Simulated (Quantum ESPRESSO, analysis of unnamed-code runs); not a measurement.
# Vibrations at NVH in C (Fd-3m) from displaced atoms (Quantum ESPRESSO)

Aim: the highest vibrational modes at NVH in C (Fd-3m), charge 0, from forces under small displacements. Model: a cell of 64 host atoms with 1 site emptied, 1 N put on a site of the host and 1 H added.

Main program and level: Quantum ESPRESSO 7.5; Quantum ESPRESSO plane-wave DFT, LDA, GBRV 1.5 LDA potentials; relaxation and finite-displacement force constants of a defect supercell.

**1. Starting point**

The cell holds 64 atoms: 62 C, 1 N and 1 H. Its edges and angles: a = 7.064 Å, b = 7.064 Å, c = 7.064 Å, α = 90.0°, β = 90.0°, γ = 90.0°. It derives from C. Nearest the centre at fractional (0.500, 0.500, 0.500): H64 at 0.42 Å, C60 at 1.53 Å, N16 at 1.54 Å, C23 at 1.54 Å, C38 at 1.54 Å, C59 at 2.47 Å, C57 at 2.49 Å, C12 at 2.49 Å.

The host's cell was relaxed beforehand at this level; the supercell's shortest repeat is 7.1 Å, and it is sampled at the zone centre.

**2. Relaxation**

Harmonic modes want a structure without forces; the start is slightly displaced and has no symmetry.

Input file pw.in:

```
&CONTROL
  calculation = 'relax'
  prefix = 'pwscf'
  outdir = './tmp'
  pseudo_dir = './pseudo'
  tprnfor = .true.
  disk_io = 'low'
  nstep = 90
  forc_conv_thr = 0.00047
  etot_conv_thr = 0.0001
/
&SYSTEM
  ibrav = 0
  nat = 64
  ntyp = 3
  ecutwfc = 45
  ecutrho = 360
  nbnd = 135
  occupations = 'smearing'
  smearing = 'fd'
  degauss = 0.00073499
  nosym = .true.
/
&ELECTRONS
  conv_thr = 6d-08
  electron_maxstep = 100
  mixing_beta = 0.5
/
&IONS
  ion_dynamics = 'bfgs'
/
ATOMIC_SPECIES
C     12.0110 c_lda_v1.2.uspp.F.UPF
N     14.0070 n_lda_v1.2.uspp.F.UPF
H      1.0080 h_lda_v1.4.uspp.F.UPF
CELL_PARAMETERS angstrom
   7.0641525173    0.0000000000    0.0000000000
   0.0000000000    7.0641525173    0.0000000000
   0.0000000000    0.0000000000    7.0641525173
ATOMIC_POSITIONS crystal
C      0.0000026121    0.0006343554   -0.0005821035
C     -0.0018910800    0.2490345534    0.2478943407
C      0.2501277087    0.0028458090    0.2489548502
C      0.2486824855    0.2510401291    0.0007578128
C      0.1252238363    0.1230242470    0.1249378868
C      0.1264764047    0.3721456989    0.3740283001
C      0.3709629494    0.1222617995    0.3710892654
C      0.3745008082    0.3723087080    0.1255760019
C      0.0003328448   -0.0003969286    0.4946559201
C     -0.0011438589    0.2498970132    0.7502406000
C      0.2467509144   -0.0010144599    0.7479222156
C      0.2482825175    0.2522527089    0.4982852833
C      0.1249309435    0.1268779108    0.6237607846
C      0.1247628124    0.3752345592    0.8751354340
C      0.3723987202    0.1251616759    0.8778853215
N      0.3717147977    0.3768248106    0.6252534360
C     -0.0013620963    0.5042476784    0.0016185800
C     -0.0025465664    0.7501582275    0.2512245409
C      0.2495991406    0.5014500896    0.2498587573
C      0.2514168314    0.7530545545   -0.0014346992
C      0.1254313439    0.6240162141    0.1252702414
C      0.1224791147    0.8737699127    0.3745833981
C      0.3769084325    0.6274317609    0.3721896251
C      0.3733126588    0.8763736328    0.1207693019
C     -0.0009834935    0.4997934212    0.5026691418
C      0.0014638781    0.7493051960    0.7492173671
C      0.2494687358    0.5032350577    0.7490911331
C      0.2493551660    0.7507486866    0.4997435564
C      0.1245810873    0.6226343932    0.6249755353
C      0.1240581010    0.8774761522    0.8763867661
C      0.3749487335    0.6264192382    0.8742783220
C      0.3772340819    0.8749885346    0.6262387523
C      0.4972589212    0.0007361394   -0.0035847275
C      0.4956781887    0.2493534747    0.2480890965
C      0.7503483492    0.0047665094    0.2482339215
C      0.7486751201    0.2504361541    0.0010468629
C      0.6246254199    0.1245627282    0.1264916077
C      0.6261039703    0.3728050959    0.3748318666
C      0.8750749280    0.1227609106    0.3755517416
C      0.8731782178    0.3770640835    0.1254092761
C      0.5001896331   -0.0012549878    0.4997481443
C      0.4957579916    0.2475975728    0.7507704529
C      0.7454802072    0.0017976860    0.7462923440
C      0.7516068562    0.2482046742    0.5016541073
C      0.6252780614    0.1217366894    0.6276524387
C      0.6280613166    0.3748602701    0.8744183670
C      0.8746605390    0.1229293645    0.8773327358
C      0.8738472249    0.3748913024    0.6233155168
C      0.4986705983    0.4972868823    0.0026692572
C      0.4996728109    0.7520510350    0.2500282934
C      0.7485255057    0.4993063175    0.2488104071
C      0.7500169003    0.7492031595   -0.0006368529
C      0.6220727387    0.6232867458    0.1285122208
C      0.6235747054    0.8727617405    0.3757162777
C      0.8779881975    0.6219125292    0.3745572253
C      0.8736579015    0.8712606566    0.1265605411
C      0.4999502193    0.7501516994    0.7484025441
C      0.7509656873    0.4988548576    0.7496965598
C      0.7476467224    0.7474177311    0.5028358643
C      0.6239232154    0.6256193532    0.6249282495
C      0.6240632736    0.8739213972    0.8763379155
C      0.8743590152    0.6246784250    0.8750471852
C      0.8774981942    0.8764449949    0.6258124122
H      0.4631563142    0.5327125318    0.4663692290
K_POINTS gamma
```

Launch:

```bash
> OMP_NUM_THREADS=1 mpirun -n 4 pw.x -in pw.in > pw.out
```

The program printed:

```text
[shortened: banners, details of potentials and solvers, and blank lines are left out]
     gamma-point specific algorithms are used
     bravais-lattice index     =            0
     lattice parameter (alat)  =      13.3493  a.u.
     unit-cell volume          =    2378.9034 (a.u.)^3
     number of atoms/cell      =           64
     number of atomic types    =            3
     number of electrons       =       254.00
     number of Kohn-Sham states=          135
     kinetic-energy cutoff     =      45.0000  Ry
     charge density cutoff     =     360.0000  Ry
     scf convergence threshold =      6.0E-08
     mixing beta               =       0.5000
     number of iterations used =            8  plain     mixing
     energy convergence thresh.=      1.0E-04
     force convergence thresh. =      4.7E-04
     Exchange-correlation=  SLA  PZ   NOGX NOGC
                           (   1   1   0   0   0   0   0)
     nstep                     =           90
     crystal axes: (cart. coord. in units of alat)
               a(1) = (   1.000000   0.000000   0.000000 )
               a(2) = (   0.000000   1.000000   0.000000 )
               a(3) = (   0.000000   0.000000   1.000000 )
     PseudoPot. # 1 for C  read from file:
     c_lda_v1.2.uspp.F.UPF
     Pseudo is Ultrasoft + core correction, Zval =  4.0
     PseudoPot. # 2 for N  read from file:
     n_lda_v1.2.uspp.F.UPF
     Pseudo is Ultrasoft + core correction, Zval =  5.0
     PseudoPot. # 3 for H  read from file:
     h_lda_v1.4.uspp.F.UPF
     Pseudo is Ultrasoft, Zval =  1.0
     atomic species   valence    mass     pseudopotential
     C                 4.00    12.01100     C ( 1.00)
     N                 5.00    14.00700     N ( 1.00)
     H                 1.00     1.00800     H ( 1.00)
     No symmetry found
     site n.     atom                  positions (alat units)
         1        C      tau(   1) = (   0.0000026   0.0006344  -0.0005821  )
         2        C      tau(   2) = (  -0.0018911   0.2490346   0.2478943  )
         3        C      tau(   3) = (   0.2501277   0.0028458   0.2489549  )
         4        C      tau(   4) = (   0.2486825   0.2510401   0.0007578  )
[...]
number of k points=     1  Fermi-Dirac smearing, width (Ry)=  0.0007
                       cart. coord. in units 2pi/alat
        k(    1) = (   0.0000000   0.0000000   0.0000000), wk =   2.0000000
     Dense  grid:   137277 G-vectors     FFT dimensions: (  81,  81,  81)
     Smooth grid:    48617 G-vectors     FFT dimensions: (  60,  60,  60)
     starting charge     253.9979, renormalised to     254.0000
     Self-consistent Calculation
     iteration #  1     ecut=    45.00 Ry     beta= 0.50
     total energy              =    -735.23534278 Ry
     estimated scf accuracy    <       4.31706286 Ry
     iteration #  2     ecut=    45.00 Ry     beta= 0.50
     total energy              =    -735.10035494 Ry
     estimated scf accuracy    <       0.65879400 Ry
     iteration #  3     ecut=    45.00 Ry     beta= 0.50
     total energy              =    -735.13817304 Ry
     estimated scf accuracy    <       0.88746512 Ry
[...]
[... 87 further cycles ...]
[...]
estimated scf accuracy    <       0.00000025 Ry
     iteration #  5     ecut=    45.00 Ry     beta= 0.50
     total energy              =    -735.36068736 Ry
     estimated scf accuracy    <          3.6E-09 Ry
     iteration #  6     ecut=    45.00 Ry     beta= 0.50
     total energy              =    -735.36068743 Ry
     estimated scf accuracy    <          8.8E-10 Ry
     iteration #  7     ecut=    45.00 Ry     beta= 0.50
     End of self-consistent calculation
          k = 0.0000 0.0000 0.0000 (  6075 PWs)   bands (ev):
    -8.4184  -6.8010  -6.0763  -6.0503  -5.9870  -5.9842  -5.6973  -4.6825
    -3.8786  -3.8532  -3.8422  -3.8401  -3.8079  -3.7801  -3.7497  -3.6782
    -3.6607  -3.6300  -3.0823  -2.5850  -2.3327  -2.3108  -1.9006  -0.3129
    -0.2654  -0.2436  -0.2343   0.2078   0.4888   0.4958   0.6109   0.6354
[...]
the Fermi energy is    14.9693 ev
!    total energy              =    -735.36068743 Ry
     estimated scf accuracy    <          1.6E-10 Ry
     smearing contrib. (-TS)   =      -0.00000000 Ry
     internal energy E=F+TS    =    -735.36068743 Ry
     The total energy is F=E-TS. E is the sum of the following terms:
     one-electron contribution =     245.78337265 Ry
     hartree contribution      =      66.81885599 Ry
     xc contribution           =    -235.36828143 Ry
     ewald contribution        =    -812.59463465 Ry
     convergence has been achieved in   7 iterations
     Forces acting on atoms (cartesian axes, Ry/au):
     atom    1 type  1   force =    -0.00001588    0.00010287   -0.00005206
     atom    2 type  1   force =    -0.00004334   -0.00011731   -0.00010288
     atom    3 type  1   force =    -0.00002033   -0.00008890   -0.00013642
     atom    4 type  1   force =    -0.00000899   -0.00011734    0.00007982
[...]
Total force =     0.001281     Total SCF correction =     0.000037
     Energy error            =      3.8E-06 Ry
     Gradient error          =      6.1E-04 Ry/Bohr
     number of scf cycles    =  12
     number of bfgs steps    =  11
     energy             old  =    -735.3606836539 Ry
     energy             new  =    -735.3606874295 Ry
     CASE: energy            _new < energy            _old
     new trust radius        =       0.0027023726 bohr
     new conv_thr            =       0.0000000006 Ry
ATOMIC_POSITIONS (crystal)
C               -0.0004773933       -0.0003946601        0.0000602650
C                0.0001396016        0.2496121614        0.2508026375
C                0.2498757238        0.0014311378        0.2506516385
C                0.2498828415        0.2495388119        0.0014108128
[...]
Self-consistent Calculation
     iteration #  1     ecut=    45.00 Ry     beta= 0.50
     total energy              =    -735.36068908 Ry
     estimated scf accuracy    <       0.00000090 Ry
     iteration #  2     ecut=    45.00 Ry     beta= 0.50
     total energy              =    -735.36068897 Ry
     estimated scf accuracy    <       0.00000024 Ry
     iteration #  3     ecut=    45.00 Ry     beta= 0.50
     total energy              =    -735.36068901 Ry
     estimated scf accuracy    <       0.00000058 Ry
     iteration #  4     ecut=    45.00 Ry     beta= 0.50
     total energy              =    -735.36068914 Ry
     estimated scf accuracy    <       0.00000016 Ry
     iteration #  5     ecut=    45.00 Ry     beta= 0.50
     total energy              =    -735.36068916 Ry
     estimated scf accuracy    <          3.4E-09 Ry
     iteration #  6     ecut=    45.00 Ry     beta= 0.50
     End of self-consistent calculation
          k = 0.0000 0.0000 0.0000 (  6075 PWs)   bands (ev):
    -8.4184  -6.8004  -6.0763  -6.0504  -5.9871  -5.9845  -5.6974  -4.6822
    -3.8785  -3.8532  -3.8422  -3.8402  -3.8080  -3.7801  -3.7498  -3.6780
    -3.6607  -3.6302  -3.0824  -2.5851  -2.3327  -2.3108  -1.9004  -0.3128
    -0.2654  -0.2436  -0.2342   0.2081   0.4888   0.4960   0.6106   0.6352
[...]
the Fermi energy is    14.9694 ev
!    total energy              =    -735.36068916 Ry
     estimated scf accuracy    <          5.5E-10 Ry
     smearing contrib. (-TS)   =      -0.00000000 Ry
     internal energy E=F+TS    =    -735.36068916 Ry
     The total energy is F=E-TS. E is the sum of the following terms:
     one-electron contribution =     245.77974337 Ry
     hartree contribution      =      66.82066428 Ry
     xc contribution           =    -235.36830330 Ry
     ewald contribution        =    -812.59279352 Ry
     convergence has been achieved in   6 iterations
     Forces acting on atoms (cartesian axes, Ry/au):
     atom    1 type  1   force =     0.00000604    0.00009398   -0.00007598
     atom    2 type  1   force =    -0.00003829   -0.00004901   -0.00004895
     atom    3 type  1   force =     0.00003838   -0.00005884   -0.00008404
     atom    4 type  1   force =     0.00001452   -0.00011050   -0.00004552
[...]
Total force =     0.000993     Total SCF correction =     0.000062
     Energy error            =      1.7E-06 Ry
     Gradient error          =      3.2E-04 Ry/Bohr
     bfgs converged in  13 scf cycles and  12 bfgs steps
     (criteria: energy <  1.0E-04 Ry, force <  4.7E-04 Ry/Bohr)
     End of BFGS Geometry Optimization
     Final energy             =    -735.3606891622 Ry
Begin final coordinates
ATOMIC_POSITIONS (crystal)
C               -0.0004773933       -0.0003946601        0.0000602650
C                0.0001396016        0.2496121614        0.2508026375
C                0.2498757238        0.0014311378        0.2506516385
C                0.2498828415        0.2495388119        0.0014108128
[...]
End final coordinates
   JOB DONE.
```

Elapsed: 90 s, on 4 MPI ranks of Arm Neoverse V1, shared host; peak memory 0.51 GiB.

Step by step:

```csv
step,energy less that of the first step (eV)
0,0.0000
1,-1.5758
2,-1.9219
3,-2.0275
4,-2.0493
5,-2.0559
6,-2.0583
7,-2.0596
8,-2.0601
9,-2.0603
10,-2.0604
11,-2.0605
12,-2.0605
```

The atoms that moved most (Å):

```csv
atom,dx,dy,dz,length
H64,-0.108,0.079,-0.075,0.154
N16,-0.069,-0.103,0.086,0.150
C60,0.120,0.042,0.051,0.137
C38,0.105,-0.037,-0.047,0.120
C23,-0.088,0.046,-0.046,0.109
C34,0.023,0.046,0.055,0.075
C7,0.032,0.035,0.049,0.068
C27,-0.006,-0.065,0.006,0.065
```

First to last step the energy falls by 2.060 eV; the largest move, 0.15 Å, is that of H64.

**3. Displaced atoms**

Forces at +u and −u give one row of force constants by a central difference; the threshold is tighter, since small differences of forces are read.

5 atoms, those nearest to the centre (N16, C23, C38, C60 and H64) are moved by ±0.015 Å along x, y and z, one at a time: 30 runs. The first:

Input file pw.in:

```
&CONTROL
  calculation = 'scf'
  prefix = 'pwscf'
  outdir = './tmp'
  pseudo_dir = './pseudo'
  tprnfor = .true.
  disk_io = 'low'
/
&SYSTEM
  ibrav = 0
  nat = 64
  ntyp = 3
  ecutwfc = 45
  ecutrho = 360
  nbnd = 135
  occupations = 'smearing'
  smearing = 'fd'
  degauss = 0.00073499
  nosym = .true.
/
&ELECTRONS
  conv_thr = 1d-09
  electron_maxstep = 100
  mixing_beta = 0.5
  startingpot = 'file'
  startingwfc = 'file'
/
ATOMIC_SPECIES
C     12.0110 c_lda_v1.2.uspp.F.UPF
N     14.0070 n_lda_v1.2.uspp.F.UPF
H      1.0080 h_lda_v1.4.uspp.F.UPF
CELL_PARAMETERS angstrom
   7.0641525173    0.0000000000    0.0000000000
   0.0000000000    7.0641525173    0.0000000000
   0.0000000000    0.0000000000    7.0641525173
ATOMIC_POSITIONS crystal
C     -0.0004773933   -0.0003946601    0.0000602650
C      0.0001396016    0.2496121614    0.2508026375
[... 13 atom lines left out ...]
N      0.3640862465    0.3623030224    0.6373630213
[... 6 atom lines left out ...]
C      0.3644827378    0.6339954598    0.3656725276
[... 14 atom lines left out ...]
C      0.6409017530    0.3675820904    0.3681800656
[... 18 atom lines left out ...]
C      0.4989100539    0.7437444699    0.7438148161
[... 2 atom lines left out ...]
C      0.6409090012    0.6314961361    0.6320838181
[... 3 atom lines left out ...]
H      0.4478470980    0.5439240559    0.4557317967
K_POINTS gamma
```

The program printed:

```text
[shortened: banners, details of potentials and solvers, and blank lines are left out]
[banner, memory and clock lines left out]
     gamma-point specific algorithms are used
     bravais-lattice index     =            0
     lattice parameter (alat)  =      13.3493  a.u.
     unit-cell volume          =    2378.9034 (a.u.)^3
     number of atoms/cell      =           64
     number of atomic types    =            3
     number of electrons       =       254.00
     number of Kohn-Sham states=          135
     kinetic-energy cutoff     =      45.0000  Ry
     charge density cutoff     =     360.0000  Ry
     scf convergence threshold =      1.0E-09
     mixing beta               =       0.5000
     number of iterations used =            8  plain     mixing
     Exchange-correlation=  SLA  PZ   NOGX NOGC
                           (   1   1   0   0   0   0   0)
     crystal axes: (cart. coord. in units of alat)
               a(1) = (   1.000000   0.000000   0.000000 )
[...]
The initial density is read from file :
     ./tmp/pwscf.save/charge-density
     Self-consistent Calculation
     iteration #  1     ecut=    45.00 Ry     beta= 0.50
     total energy              =    -735.35603552 Ry
     estimated scf accuracy    <       0.01684077 Ry
     iteration #  2     ecut=    45.00 Ry     beta= 0.50
[...]
total energy              =    -735.36037017 Ry
     estimated scf accuracy    <          1.1E-09 Ry
     iteration # 11     ecut=    45.00 Ry     beta= 0.50
[...]
k = 0.0000 0.0000 0.0000 (  6075 PWs)   bands (ev):
    -8.4154  -6.7888  -6.0762  -6.0496  -5.9869  -5.9845  -5.6982  -4.6777
[...]
the Fermi energy is    14.9688 ev
!    total energy              =    -735.36037010 Ry
     estimated scf accuracy    <          2.0E-10 Ry
[...]
convergence has been achieved in  11 iterations
     Forces acting on atoms (cartesian axes, Ry/au):
     atom    1 type  1   force =    -0.00000994    0.00012353   -0.00010577
[...]
Total force =     0.026748     Total SCF correction =     0.000038
```

The job ended after 9.6 s (4 MPI ranks; peak memory 0.39 GiB).

Force on H64 when it is itself moved (eV/Å):

```csv
move,Fx,Fy,Fz
−x,0.2150,-0.1624,0.1629
+x,-0.2278,0.1397,-0.1392
−y,-0.1543,0.2389,-0.1382
+y,0.1478,-0.2573,0.1636
−z,0.1478,-0.1630,0.2578
+z,-0.1543,0.1387,-0.2384
```

The 30 runs took 4.3 min together.

**4. The modes**

The force constants among the moved atoms are symmetrised, corrected on the diagonal by the sum over all atoms, weighted by the masses and diagonalised.

Frequencies (cm⁻¹): 635, 693, 710, 860, 941, 947, 961, 973, 1029, 1046, 1100, 1113, 1262, 1374, 3232.

The highest, neighbours within 1.3 cm⁻¹ together:

```csv
mode (cm⁻¹),modes,mostly on,share
3232,1,H64,0.93
1374,1,H64,0.86
1262,1,H64,0.75
1113,1,2 C atoms,1.00
1100,1,3 C atoms,1.00
1046,1,2 C atoms,0.97
1029,1,2 C atoms,0.98
973,1,N16,0.43
```

With one mass changed (modes that lie mostly on that atom and can be followed):

```csv
atom,new mass (u),mode (cm⁻¹),with the new mass (cm⁻¹),old over new
H64,2.014,3232,2373,1.362
```

**5. Outcome**

| Item | Value |
| --- | --- |
| atoms displaced | 5 |
| highest modes | 3232, 1374, 1262, 1113 cm⁻¹ |
| highest mode lies on | H64, share 0.93 |

In words: The highest mode lies at 3232 cm⁻¹, with a share of 0.93 on H64. In the relaxed cell the nearest neighbours of H64 are C23 at 1.08 Å, N16 at 1.91 Å and C38 at 1.95 Å. A mass of 2.01 u on H64 moves the 3232 cm⁻¹ mode to 2373 cm⁻¹, a ratio of 1.362 against 1.414 for the atom alone on a fixed wall. The host's spectrum isn't part of this session; modes inside it are discrete here only because the other atoms are held. The runs told in this session's steps took 5.8 min of wall time together, on 4 MPI ranks. Limits: harmonic modes at zero temperature, one cell at the zone centre, and LDA's own bond lengths, which move frequencies by a few per cent; hydrogen in a bridge or a short hydrogen bond is strongly anharmonic, and modes on the outer displaced atoms depend on the cut.

[Logs are printed without paths, hosts, clocks, repeated set-up lines and the standing remarks that a program may print on its own settings, such as how far it seeks lower states.]

[Hosts, paths, dates, database ids (printed as entryN), source tags and the programs' standing remarks are cut or masked in the printed files.]
